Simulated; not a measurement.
# CO on Li(100): change of the work function, part 3 of 6

How does CO on the bridge site change the work function of Li(100) as the layer fills?

Plane-wave DFT, r2SCAN, built-in PAW (the session's first sound run).

So far, work function, upper face (eV): step 2 (the clean slab) 2.92; step 3 (47 atoms, coverage 0.111 ML, cell 3x3) 3.10.

## (4) The covered slab, k-mesh 5×5×1, coverage 0.25 ML

System of this step: CO/Li(100). The cell holds 22 atoms: 20 Li, 1 C and 1 O. Its edges and angles: a = 6.980 Å, b = 6.980 Å, c = 27.133 Å, α = 90.0°, β = 90.0°, γ = 90.0°. Vacuum lies along c.

Another coverage, to see how the dipoles act on each other as their distance changes.

The input, input.yaml:

```yaml
crystal:
  lattice:
    - [6.98, 0.0, 0.0]
    - [0.0, 6.98, 0.0]
    - [0.0, 0.0, 27.1329745218]
  atoms:
    - { symbol: Li, position: [0.0, 0.0, 0.3316997181] }
    - { symbol: Li, position: [0.25, 0.25, 0.3960126079] }
    - { symbol: Li, position: [0.0, 0.0, 0.4575756014] }
    - { symbol: Li, position: [0.25, 0.25, 0.5194008401] }
    - { symbol: Li, position: [0.0, 0.0, 0.586603337] }
    - { symbol: Li, position: [0.0, 0.5, 0.3316997181] }
    - { symbol: Li, position: [0.25, 0.75, 0.3960126079] }
    - { symbol: Li, position: [0.0, 0.5, 0.4575756014] }
    - { symbol: Li, position: [0.25, 0.75, 0.5194008401] }
    - { symbol: Li, position: [0.0, 0.5, 0.586603337] }
    - { symbol: Li, position: [0.5, 0.0, 0.3316997181] }
    - { symbol: Li, position: [0.75, 0.25, 0.3960126079] }
    - { symbol: Li, position: [0.5, 0.0, 0.4575756014] }
    - { symbol: Li, position: [0.75, 0.25, 0.5194008401] }
    - { symbol: Li, position: [0.5, 0.0, 0.586603337] }
    - { symbol: Li, position: [0.5, 0.5, 0.3316997181] }
    - { symbol: Li, position: [0.75, 0.75, 0.3960126079] }
    - { symbol: Li, position: [0.5, 0.5, 0.4575756014] }
    - { symbol: Li, position: [0.75, 0.75, 0.5194008401] }
    - { symbol: Li, position: [0.5, 0.5, 0.586603337] }
    - { symbol: C, position: [0.25, 0.0, 0.6255478738] }
    - { symbol: O, position: [0.25, 0.0, 0.6683002819] }
kpoints:
  mp_grid: { grid: [5, 5, 1] }
hamiltonian:
  xc: r2scan
scf:
  occupations: { method: fermi_dirac, width: 0.1 }
  convergence: { dr2_threshold: 1.0e-08 }
efield:
  axis: 3
  dipole_correction: true
  ramp_position: 0.97
  ramp_width: 0.06
relax:
  f_tol: 0.02
  max_steps: 60
  constraints: [{ sites: [0, 1, 5, 6, 10, 11, 15, 16] }]
output:
  bader: true
  dos: { projected: true, e_range: [-8, 4] }
  write_potential: true
  write_density: true
  volumetric_format: npy
  elf: true
```

Started as:

```bash
dft run input.yaml --threads 4 --pin off --max-ram 12288MiB --backend cpu --events-out ev --progress --plain --runs-dir out
```

Numbers of over 12 decimals in the logs are rounded to 6 here.

Log:

```text
[...]
Crystal: 22 atoms, lattice volume = 1321.929 Å³
Basis set: ecut = 500 eV, 33555 PW (Γ), exchange–correlation on 216×216×800 points (64 copies of the dense FFT grid, shifted against one another)
Bands: 57, of which v1, the nominal top of the filled ones, is band 35 counted from 1 (34 counted from 0)
Symmetry: 4 space group operations
[...]
k-points: 9 of 25
[...]
SCF iter   1: F=—  HF=-4918.479499 eV  |F-HF|=—  |Δ(HF+E_count)|=         —  Δρ=5.26e-3  dr2=2.60e0  dr2_τ=2.34e-1  ethr=1.77e-3  p=-0.280 e·Å  D=-3.83e-2 V/Å  ΔV_dip=1.04 eV  dr2_dipole=1.07e0  V_vac-E_F(+/−)=3.73/2.69 eV  ⟨swp⟩=14.7  Hψ=3475  notcnv=0  defer=10
[...]
SCF iter   9: F=-4918.376772 eV  HF=-4918.376772 eV  |F-HF|=1.24e-9  |Δ(HF+E_count)|=   2.42e-8  Δρ=3.12e-7  dr2=1.66e-9  dr2_τ=1.13e-10  ethr=1.43e-11  p=-0.077 e·Å  D=-1.06e-2 V/Å  ΔV_dip=0.29 eV  dr2_dipole=7.64e-13  V_vac-E_F(+/−)=3.23/2.95 eV  ⟨swp⟩=20.6  Hψ=3135  notcnv=0
SCF 1 converged in 9 iterations: F = -4918.376772 eV  dr2 = 1.66e-9
[...]
relax step   1: F+E_penalty+E_count = -4918.37677246 eV  Δ(F+E_penalty+E_count) = +0.000e0 eV  max|allowed force component| = 4.931e-1 eV/Å  Δτ_max = 0.0000 Å  (9 SCF iters, accepted)
[...]
SCF iter   8: F=-4918.498934 eV  HF=-4918.498934 eV  |F-HF|=6.13e-10  |Δ(HF+E_count)|=   7.25e-9  Δρ=1.68e-7  dr2=9.00e-10  dr2_τ=1.90e-11  ethr=1.43e-11  p=-0.101 e·Å  D=-1.39e-2 V/Å  ΔV_dip=0.38 eV  dr2_dipole=5.61e-11  V_vac-E_F(+/−)=3.32/2.95 eV  ⟨swp⟩=16.4  Hψ=2778  notcnv=0
SCF 2 converged in 8 iterations: F = -4918.498934 eV  dr2 = 9.00e-10
[...]
relax step   2: F+E_penalty+E_count = -4918.49893424 eV  Δ(F+E_penalty+E_count) = -1.222e-1 eV  max|allowed force component| = 9.150e-1 eV/Å  Δτ_max = 0.1562 Å  (8 SCF iters, accepted)
[...]
SCF iter   8: F=-4918.597144 eV  HF=-4918.597144 eV  |F-HF|=1.07e-9  |Δ(HF+E_count)|=   1.25e-7  Δρ=3.34e-7  dr2=4.24e-9  dr2_τ=6.95e-11  ethr=1.43e-11  p=-0.113 e·Å  D=-1.55e-2 V/Å  ΔV_dip=0.42 eV  dr2_dipole=6.43e-10  V_vac-E_F(+/−)=3.37/2.95 eV  ⟨swp⟩=15.2  Hψ=2862  notcnv=0
SCF 3 converged in 8 iterations: F = -4918.597144 eV  dr2 = 4.24e-9
[...]
relax step   3: F+E_penalty+E_count = -4918.59714364 eV  Δ(F+E_penalty+E_count) = -9.821e-2 eV  max|allowed force component| = 8.981e-1 eV/Å  Δτ_max = 0.1950 Å  (8 SCF iters, accepted)
[...]
relax step   4: F+E_penalty+E_count = -4918.66362922 eV  Δ(F+E_penalty+E_count) = -6.649e-2 eV  max|allowed force component| = 3.414e-1 eV/Å  Δτ_max = 0.1952 Å  (8 SCF iters, accepted)
[...]
relax step   5: F+E_penalty+E_count = -4918.69592430 eV  Δ(F+E_penalty+E_count) = -3.230e-2 eV  max|allowed force component| = 1.351e0 eV/Å  Δτ_max = 0.2000 Å  (8 SCF iters, accepted)
[...]
relax step   6: F+E_penalty+E_count = -4918.70815668 eV  Δ(F+E_penalty+E_count) = -1.223e-2 eV  max|allowed force component| = 6.886e-2 eV/Å  Δτ_max = 0.0669 Å  (8 SCF iters, accepted)
[...]
relax step   7: F+E_penalty+E_count = -4918.71012219 eV  Δ(F+E_penalty+E_count) = -1.966e-3 eV  max|allowed force component| = 7.485e-2 eV/Å  Δτ_max = 0.0326 Å  (7 SCF iters, accepted)
SCF iter   1: F=—  HF=-4918.707170 eV  |F-HF|=—  |Δ(HF+E_count)|=         —  Δρ=4.27e-4  dr2=1.58e-3  dr2_τ=3.09e-3  ethr=2.59e-5  p=-0.125 e·Å  D=-1.72e-2 V/Å  ΔV_dip=0.47 eV  dr2_dipole=7.96e-5  V_vac-E_F(+/−)=3.39/2.92 eV  ⟨swp⟩=2.0  Hψ=979  notcnv=0  defer=20
[...]
SCF iter   6: F=-4918.710384 eV  HF=-4918.710384 eV  |F-HF|=3.32e-9  |Δ(HF+E_count)|=   3.21e-8  Δρ=3.07e-7  dr2=3.30e-9  dr2_τ=2.57e-11  ethr=1.43e-11  p=-0.125 e·Å  D=-1.70e-2 V/Å  ΔV_dip=0.46 eV  dr2_dipole=1.73e-11  V_vac-E_F(+/−)=3.38/2.92 eV  ⟨swp⟩=11.6  Hψ=2683  notcnv=0
SCF 8 converged in 6 iterations: F = -4918.710384 eV  dr2 = 3.30e-9
relax step   8: F+E_penalty+E_count = -4918.71038382 eV  Δ(F+E_penalty+E_count) = -2.616e-4 eV  max|allowed force component| = 4.384e-3 eV/Å  Δτ_max = 0.0122 Å  (6 SCF iters, accepted)
[...]
SCF iter   2: F=-4918.710384 eV  HF=-4918.710384 eV  |F-HF|=5.71e-10  |Δ(HF+E_count)|=   3.82e-9  Δρ=1.26e-7  dr2=5.59e-10  dr2_τ=6.41e-12  ethr=4.66e-12  p=-0.125 e·Å  D=-1.70e-2 V/Å  ΔV_dip=0.46 eV  dr2_dipole=5.39e-12  V_vac-E_F(+/−)=3.38/2.92 eV  ⟨swp⟩=7.0  Hψ=2034  notcnv=0
SCF 9 converged in 2 iterations: F = -4918.710384 eV  dr2 = 5.59e-10
[...]
SCF converged after 2 iterations
Free energy (F): -4918.710384 eV
[...]
Internal energy: -4918.384766 eV  (E = F + TS)
E sigma→0 (E₀):  -4918.547575 eV
Entropy (-TS):   -0.325618 eV (-14.801 meV/atom)
Fermi energy:    -1.591909 eV
Dipole field:    D = -0.017041 V/Å  (p = -0.124494 e·Å, saw-weighted, corrected)
Work function:   Φ+ = 3.3846 eV   Φ− = 2.9222 eV
[...]
--- Forces (eV/Å), atoms counted from 1 ---
  atom   1  Li     0.00041577     0.00000000    -0.04592052
  atom   2  Li     0.00000000     0.04571004     0.06762768
  atom   3  Li    -0.00029567     0.00000000     0.00040894
  atom   4  Li     0.00000000     0.00025720     0.00156581
  atom   5  Li     0.00087528     0.00000000     0.00110633
  atom   6  Li     0.00089082     0.00000000    -0.05996321
  atom   7  Li     0.00000000    -0.04571004     0.06762768
  atom   8  Li     0.00000545     0.00000000    -0.00110869
  atom   9  Li     0.00000000    -0.00025720     0.00156581
  atom  10  Li    -0.00062051     0.00000000     0.00007486
  atom  11  Li    -0.00041577     0.00000000    -0.04592052
  atom  12  Li     0.00000000    -0.08099739     0.03610049
  atom  13  Li     0.00029567     0.00000000     0.00040894
  atom  14  Li     0.00000000     0.00133657     0.00081575
  atom  15  Li    -0.00087528     0.00000000     0.00110633
  atom  16  Li    -0.00089082     0.00000000    -0.05996321
  atom  17  Li     0.00000000     0.08099739     0.03610049
  atom  18  Li    -0.00000545     0.00000000    -0.00110869
  atom  19  Li     0.00000000    -0.00133657     0.00081575
  atom  20  Li     0.00062051     0.00000000     0.00007486
  atom  21  C      0.00000000     0.00000000    -0.00438960
  atom  22  O      0.00000000     0.00000000     0.00295284
  max |Σ_I F_I| component: 2.19e-5 eV/Å
--- Band table (eV; the first three rows and the last of 9) ---
  k-point 0: bands = [... 31 lower, -2.5667, -1.9717, -1.9523, -1.9282, -1.7076, -1.4331, -1.3928, -1.0745, ... 18 higher]
  k-point 1: bands = [... 31 lower, -2.4698, -1.8419, -1.7762, -1.5944, -1.5192, -1.3091, -1.2789, -1.2552, ... 18 higher]
  k-point 2: bands = [... 31 lower, -2.2036, -2.0991, -1.8064, -1.7562, -1.5218, -1.3502, -1.2412, -1.1068, ... 18 higher]
  k-point 8: bands = [... 31 lower, -2.9428, -2.4855, -2.1625, -1.8473, -1.5423, -1.3173, -0.9252, -0.7696, ... 18 higher]
--- Relaxed structure (8 steps of the walk, 8 accepted, 0 SCFs on fresh bases) ---
  F+E_penalty+E_count = -4918.71038382 eV   max|allowed force component| = 4.384e-3 eV/Å
  atoms:
    - { symbol: Li, position: [0.0, 0.0, 0.331700] }
    - { symbol: Li, position: [0.25, 0.25, 0.3960126079] }
    - { symbol: Li, position: [-0.000872607, 0.0, 0.460208] }
    - { symbol: Li, position: [0.25, 0.261466, 0.517175] }
    - { symbol: Li, position: [0.049468, 0.0, 0.590033] }
    - { symbol: Li, position: [0.0, 0.5, 0.331700] }
    - { symbol: Li, position: [0.25, 0.75, 0.3960126079] }
    - { symbol: Li, position: [-0.013555, 0.5, 0.458951] }
    - { symbol: Li, position: [0.25, 0.738534, 0.517175] }
    - { symbol: Li, position: [0.012314, 0.5, 0.589297] }
    - { symbol: Li, position: [0.5, 0.0, 0.331700] }
    - { symbol: Li, position: [0.75, 0.25, 0.3960126079] }
    - { symbol: Li, position: [0.500873, 0.0, 0.460208] }
    - { symbol: Li, position: [0.75, 0.238074, 0.526523] }
    - { symbol: Li, position: [0.450532, 0.0, 0.590033] }
    - { symbol: Li, position: [0.5, 0.5, 0.331700] }
    - { symbol: Li, position: [0.75, 0.75, 0.3960126079] }
    - { symbol: Li, position: [0.513555, 0.5, 0.458951] }
    - { symbol: Li, position: [0.75, 0.761926, 0.526523] }
    - { symbol: Li, position: [0.487686, 0.5, 0.589297] }
    - { symbol: C, position: [0.25, 0.0, 0.653565] }
    - { symbol: O, position: [0.25, 0.0, 0.695908] }
--- Bader charges: 22 sites ---
  site symbol  charge [e]  shift [e] shared [e]
     0     Li      0.8186     0.0014     0.0015
     1     Li      0.8236     0.0001    -0.0084
     2     Li      0.8300     0.0002     0.0174
     3     Li      0.8230     0.0002    -0.0217
     4     Li      0.8346     0.0004     0.2449
     5     Li      0.8233     0.0014     0.0032
     6     Li      0.8236     0.0001    -0.0084
     7     Li      0.8292     0.0002     0.0129
     8     Li      0.8230     0.0002    -0.0217
     9     Li      0.8276     0.0011     0.0722
    10     Li      0.8186     0.0014     0.0015
    11     Li      0.8215     0.0001    -0.0153
    12     Li      0.8300     0.0002     0.0174
    13     Li      0.8205     0.0002     0.0084
    14     Li      0.8346     0.0004     0.2449
    15     Li      0.8233     0.0014     0.0032
    16     Li      0.8215     0.0001    -0.0153
    17     Li      0.8292     0.0002     0.0129
    18     Li      0.8205     0.0002     0.0084
    19     Li      0.8276     0.0011     0.0722
    20      C      0.5896     0.0037     0.5520
    21      O     -1.1670     0.0034    -1.1821
  maxima off the nuclei: 19, with 15.9266 electrons
[...]
charge, to which what the maxima have on the atom's side is counted
  estimated error of the sums over rays = 7.6e-4 e
```

It took 11 min on 4 threads of Arm Neoverse V1, shared host; peak memory 4.4 GiB; 42 min of CPU time.

The steps of the relaxation:

| step | energy less that of the first step (eV) | largest force component (eV/Å) |
| --- | --- | --- |
| 1 | 0.0000 | 0.4931 |
| 2 | -0.1222 | 0.9150 |
| 3 | -0.2204 | 0.8981 |
| 4 | -0.2869 | 0.3414 |
| 5 | -0.3192 | 1.3512 |
| 6 | -0.3314 | 0.0689 |
| 7 | -0.3334 | 0.0749 |
| 8 | -0.3336 | 0.0044 |

Forces are held to the 4 operations that the run works with; a distortion that breaks them can't arise in this run.

The atoms that moved most (Å):

```csv
atom,dx,dy,dz,length
C21,0.000,0.000,0.760,0.760
O22,0.000,0.000,0.749,0.749
Li5,0.345,0.000,0.093,0.358
Li15,-0.345,0.000,0.093,0.358
Li19,0.000,0.083,0.193,0.210
Li14,0.000,-0.083,0.193,0.210
Li10,0.086,0.000,0.073,0.113
Li20,-0.086,0.000,0.073,0.113
```

The relaxed structure:

```
Li C O
1.0
     6.98000    0.00000    0.00000
     0.00000    6.98000    0.00000
     0.00000    0.00000   27.13297
Li C O
20 1 1
Direct
  0.00000 0.00000 0.33170
  0.25000 0.25000 0.39601
  0.99913 0.00000 0.46021
  0.25000 0.26147 0.51717
  0.04947 0.00000 0.59003
  0.00000 0.50000 0.33170
  0.25000 0.75000 0.39601
  0.98644 0.50000 0.45895
  0.25000 0.73853 0.51717
  0.01231 0.50000 0.58930
  0.50000 0.00000 0.33170
  0.75000 0.25000 0.39601
  0.50087 0.00000 0.46021
  0.75000 0.23807 0.52652
  0.45053 0.00000 0.59003
  0.50000 0.50000 0.33170
  0.75000 0.75000 0.39601
  0.51356 0.50000 0.45895
  0.75000 0.76193 0.52652
  0.48769 0.50000 0.58930
  0.25000 0.00000 0.65357
  0.25000 0.00000 0.69591
```

This step gave:

```
energy at zero smearing        : -4918.5476 eV
work function, upper face      : 3.385 eV
work function, lower face      : 2.922 eV
dipole along the normal        : -0.1245 e·Å
step between the vacuum levels : 0.4624 eV
```

The density of states has structure finer than the step of the table below, so its rows give means over 0.25 eV, whole bins alone (the curve runs from -8 to 1.98 eV). Peaks (eV: height): -7.190: 137, -0.210: 24.4, 0.270: 24.3.

The density of states by energy, zero at the Fermi level; means over each step:

```csv
energy (eV),density of states (states/eV a cell)
-7.50,0
-7.25,16.4
-7.00,0
-6.75,0
-6.50,0
-6.25,0
-6.00,0
-5.75,0
-5.50,0
-5.25,0
-5.00,0
-4.75,0
-4.50,0
-4.25,0
-4.00,0
-3.75,0
-3.50,1.83
-3.25,3.09
-3.00,2.21
-2.75,1.60
-2.50,5.89
-2.25,4.98
-2.00,3.64
-1.75,7.24
-1.50,3.78
-1.25,6.53
-1.00,11.2
-0.75,6.72
-0.50,6.56
-0.25,11.8
0.00,6.57
0.25,15.4
0.50,12.9
0.75,13.7
1.00,7.44
1.25,9.70
1.50,11.1
1.75,8.64
```

Projected DOS per atom over height of the atomic layer and energy from the Fermi level. Layers: Li4 Li4 Li4 Li4 Li4 C O from below.

Values in states/eV, 22 rows by 7 columns, each cell a mean:
```
0.1 0.1 0.1 0.1 0.1 0.7 0.3
0.1 0.1 0.1 0.2 0.2 0.6 0.2
0.2 0.2 0.1 0.2 0.2 1.2 0.5
0.4 0.4 0.3 0.3 0.3 1.7 0.7
0.4 0.3 0.3 0.3 0.4 0.5 0.2
0.3 0.2 0.2 0.2 0.3 0.3 0.1
0.5 0.4 0.5 0.4 0.4 0.1 0.1
0.2 0.2 0.2 0.2 0.2 0.0 0.0
0.2 0.3 0.2 0.3 0.2 0.0 0.0
0.2 0.3 0.2 0.3 0.1 0.0 0.0
0.1 0.2 0.2 0.2 0.1 0.0 0.0
0.1 0.2 0.2 0.2 0.0 0.0 0.0
0.0 0.0 0.0 0.0 0.0 0.0 0.0
0.0 0.0 0.0 0.0 0.0 0.0 0.0
0.0 0.0 0.0 0.0 0.0 0.0 0.0
0.0 0.0 0.0 0.0 0.0 0.0 0.0
0.0 0.0 0.0 0.0 0.0 0.0 0.0
0.0 0.0 0.0 0.0 0.0 0.0 0.0
0.0 0.0 0.0 0.0 0.0 0.0 0.0
0.0 0.0 0.0 0.0 0.0 0.0 0.0
0.0 0.0 0.0 0.0 0.1 3.0 0.8
0.0 0.0 0.0 0.0 0.0 0.0 0.0
```
Columns: height of the atomic layer (Å) from 9 to 18.9 (not evenly spaced); rows upwards: energy from the Fermi level (eV) from -7.96 to 1.95.

Electrostatic potential energy in the ca plane at fractional y = 0.000, with atoms of Li and C and O within 0.2 Å of it. With pseudopotentials it is smooth inside the atoms' cores, unlike the true potential.

Ten even steps from '0' (-33 eV) to '9' (2 eV), each cell a mean:
```
99997201689999864689999999999999999999999999
99998756899999988899999999999999999999999999
99999888999999999999999999999999999999999999
99999999999999999999999999999999999999999999
99999999999999999999999999999999999999999999
99999999999999999999999999999999999999999999
99999888999999999999999999999999999999999999
99998646899999988889999999999999999999999999
99997201689999854688999999999999999999999999
99997101589998610278999999999999999999999999
99998524799998510168899999999999999999999999
99999878899998742578778889999999999999999999
99999999999999887886214215999999999999999999
99999999999999988883000000899999999999999999
99999999999999988883000001899999999999999999
99999999999999877886214225999999999999999999
99999877899998742478778889999999999999999999
99998423799998500168999999999999999999999999
99997100589998610278999999999999999999999999
```
Columns run along c (16.0 Å, from fractional 0.38 to 0.97 of the cell; values clipped at the 3rd and 97th percentile), rows up along a (7.0 Å). Atoms in or near the plane, at fractional coordinates: Li at (0.46, 0.00), Li at (0.59, 0.05), Li at (0.46, 0.50), Li at (0.59, 0.45), C at (0.65, 0.25), O at (0.70, 0.25).

ELF in the ca plane at fractional y = 0.000, with atoms of Li and C and O within 0.2 Å of it. It is the smooth field of the valence electrons, not physical close to the nuclei.

Ten even steps from '0' (0.00 × 1e-1) to '9' (9.79 × 1e-1), each cell a mean:
```
98115652069602676301200000000000000000000000
21036663002004667631001000000000000000000000
12466665321235666665443210000000000000000000
67776666655566566677665421000000000000000000
88776666666666566667665431000000000000000000
67776666665566566677665421000000000000000000
11366665311135666665443210000000000000000000
21036653002003667630000000000000000000000000
98215652069602676302310000000000000000000000
99315652179802676118950011000000000000000000
65025663036303676129950343223321000000000000
00146665200025676204513875566652000000000000
34666666543456777410028975778874100000000000
77776666666666777620169943856885200000000000
77776666666666777620169943856885200000000000
34566666543356777410028975778874100000000000
00146665200025676204513875556652000000000000
65025663036303676129950343223321000000000000
99315651189802676118960011000000000000000000
```
Columns run along c (16.0 Å, from fractional 0.33 to 0.92 of the cell), rows up along a (7.0 Å). Atoms in or near the plane, at fractional coordinates: Li at (0.33, 0.00), Li at (0.46, 0.00), Li at (0.59, 0.05), Li at (0.33, 0.50), Li at (0.46, 0.50), Li at (0.59, 0.45), C at (0.65, 0.25), O at (0.70, 0.25).

Valence density in the ca plane at fractional y = 0.000, with atoms of Li and C and O within 0.2 Å of it. It is the smooth field of the valence electrons, not physical close to the nuclei.

Ten steps, logarithmic in the rise over the least value, from '0' (0.0 e/Å³) to '9' (7.6 e/Å³), each cell a mean:
```
88311111268621111112310000000000000000000000
33111111123211111110000000000000000000000000
01111111111111111100000000000000000000000000
01111111111111111100000000000000000000000000
01111111111111111100000000000000000000000000
01111111111111111100000000000000000000000000
01111111111111111100000000000000000000000000
33111111124211111110000000000000000000000000
88411111279621111113410000000000000000000000
99411111279721111138850000000000000000000000
66211111146411111148961111111000000000000000
11111111111111111115632333333210000000000000
01111111111111111111123555677531000000000000
01111111111111111110124667899741000000000000
01111111111111111110124667899741000000000000
01111111111111111111123555677531000000000000
11111111111111111125632333333210000000000000
66211111146411111148961111111000000000000000
99511111279721111138850000000000000000000000
```
Columns run along c (16.0 Å, from fractional 0.33 to 0.92 of the cell), rows up along a (7.0 Å). Atoms in or near the plane, at fractional coordinates: Li at (0.33, 0.00), Li at (0.46, 0.00), Li at (0.59, 0.05), Li at (0.33, 0.50), Li at (0.46, 0.50), Li at (0.59, 0.45), C at (0.65, 0.25), O at (0.70, 0.25).

The relaxation took 8 steps and lowered the energy by 0.33 eV; the largest force on the free atoms ends at 0.0044 eV/Å.

By hand: a sheet of dipoles makes a step −p/(ε₀A) in the electron's potential. With e/ε₀ = 180.95 V·Å, p = -0.1245 e·Å and A = 48.72 Å², that is −180.95 × (-0.1245) / 48.72 = +0.462 eV, and the two vacuum levels of the run differ by +0.462 eV.

The covered face has 3.38 eV, +0.47 eV against the clean one; the bare back face has moved by -0.00 eV, a measure of how thin the slab is.

[end of part 3 of 6]

[Logs are printed without paths, hosts, clocks, repeated set-up lines and the standing remarks that a program may print on its own settings, such as how far it seeks lower states.]

[Hosts, paths, dates, database ids (printed as entryN), source tags and the programs' standing remarks are cut or masked in the printed files.]

[Maps of the electrostatic potential energy from the program leave out the sawtooth potential of an applied field or a dipole correction, so their vacuum need not be flat; planar profiles and work functions include it.]

[The density of states shown here was stored with 400 of the rows of the run's finer table, so its peaks can read low, often by over a quarter, or be missed, and its means over a window can be off by a tenth or more.]
